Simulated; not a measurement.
Entries from a set of simulations; values are calculated unless marked as measured.

```
Lattice dynamics of Mg3TlN (built on the sites of a database entry of Ca3TlN)
1.0
     4.30309    0.00000    0.00000
     0.00000    4.30309    0.00000
     0.00000    0.00000    4.30309
Mg Tl N
3 1 1
Direct
  0.50000 0.50000 0.00000
  0.50000 0.00000 0.50000
  0.00000 0.50000 0.50000
  0.00000 0.00000 0.00000
  0.50000 0.50000 0.50000
# method: DFT LDA, scalar-relativistic, plane waves, PAW
# program: unnamed code
# settings of one run: cutoff 420 eV, 8×8×8 k-mesh, 2×2×2 q-mesh, Methfessel-Paxton occupations, smearing width 0.15 eV
# cost: 4 runs, 1.7 min in all on 8 threads of Arm Neoverse V2, shared host (the runs of this entry)
# notes: The structure was built from a prototype and need not be the compound’s stable phase. The program’s warnings: eigensolver not converged. With no gap, or one that is small against the smearing, the frequencies hang on the k mesh and the smearing, most of all near Kohn anomalies. Spin-orbit coupling is left out, which can matter for the heavy elements here. A phonon run warned that its eigensolver left some bands unconverged in a pass. The starting cell was built on a prototype and not taken from a measurement, so the phase need not exist. The q mesh stands for a supercell only 8.6 Å across, so branches between the solved wavevectors are rough. [rest of the remark cut]
# space group after relaxation (within 0.01 Å): Pm-3m
# volume per atom: 15.9 Å³
# electronic character: no gap on this mesh
# highest optical mode at the zone centre (no LO-TO term): 449 cm⁻¹
# lowest optical zone-centre mode: 134 cm⁻¹
# lowest mode on the q mesh (acoustic modes at Γ apart): 67.0 cm⁻¹
# highest frequency on the path or at a solved wavevector: 457 cm⁻¹
# zero-point energy per atom: 43.4 meV
# heat capacity at 300 K: 22.1 J/(mol atoms K)
# vibrational entropy at 300 K: 28.0 J/(mol atoms K)
# Debye temperature (second moment): 488 K
# imaginary modes on the 2×2×2 q mesh: none
```

```
SrInSn (built on the sites of a database entry of SrAlGe): phonons and vibration
1.0
     4.82749    0.00000    0.00000
    -2.41375    4.18073    0.00000
     0.00000    0.00000    4.65020
Sr In Sn
1 1 1
Direct
  0.00000 0.00000 0.00000
  0.66667 0.33333 0.50000
  0.33333 0.66667 0.50000
# method: DFT PBE+D3(BJ), scalar-relativistic, plane waves, PAW
# program: unnamed code
# settings of one run: cutoff 420 eV, 10×10×8 k-mesh, 2×2×2 q-mesh, Methfessel-Paxton occupations, smearing width 0.15 eV
# cost: 4 runs, 2.8 min in all on 8 threads of Arm Neoverse V2, shared host (the runs of this entry)
# notes: The structure was built from a prototype and need not be the compound’s stable phase. The program’s warnings: eigensolver not converged and vibrations at or below zero. With no gap, or one that is small against the smearing, the frequencies hang on the k mesh and the smearing, most of all near Kohn anomalies. The phonon runs are without spin polarisation, although the cell has an odd electron count. Spin-orbit coupling is left out, which can matter for the heavy elements here. A phonon run warned that its eigensolver left some bands unconverged in a pass. In the phonons the program treats the change of the C6 weights of the dispersion term with coordination only in part. [rest of the remark cut]
# space group after relaxation (within 0.01 Å): P-6m2
# volume per atom: 31.3 Å³
# electronic character: no gap on this mesh
# highest optical mode at the zone centre (no LO-TO term): 185 cm⁻¹
# lowest optical zone-centre mode: -66.5 cm⁻¹
# lowest mode on the q mesh (acoustic modes at Γ apart): -67.3 cm⁻¹
# highest frequency on the path or at a solved wavevector: 187 cm⁻¹
# imaginary modes on the 2×2×2 q mesh: yes
```

[Logs are printed without paths, hosts, clocks, repeated set-up lines and the standing remarks that a program may print on its own settings, such as how far it seeks lower states.]

[Hosts, paths, dates, database ids (printed as entryN), source tags and the programs' standing remarks are cut or masked in the printed files.]
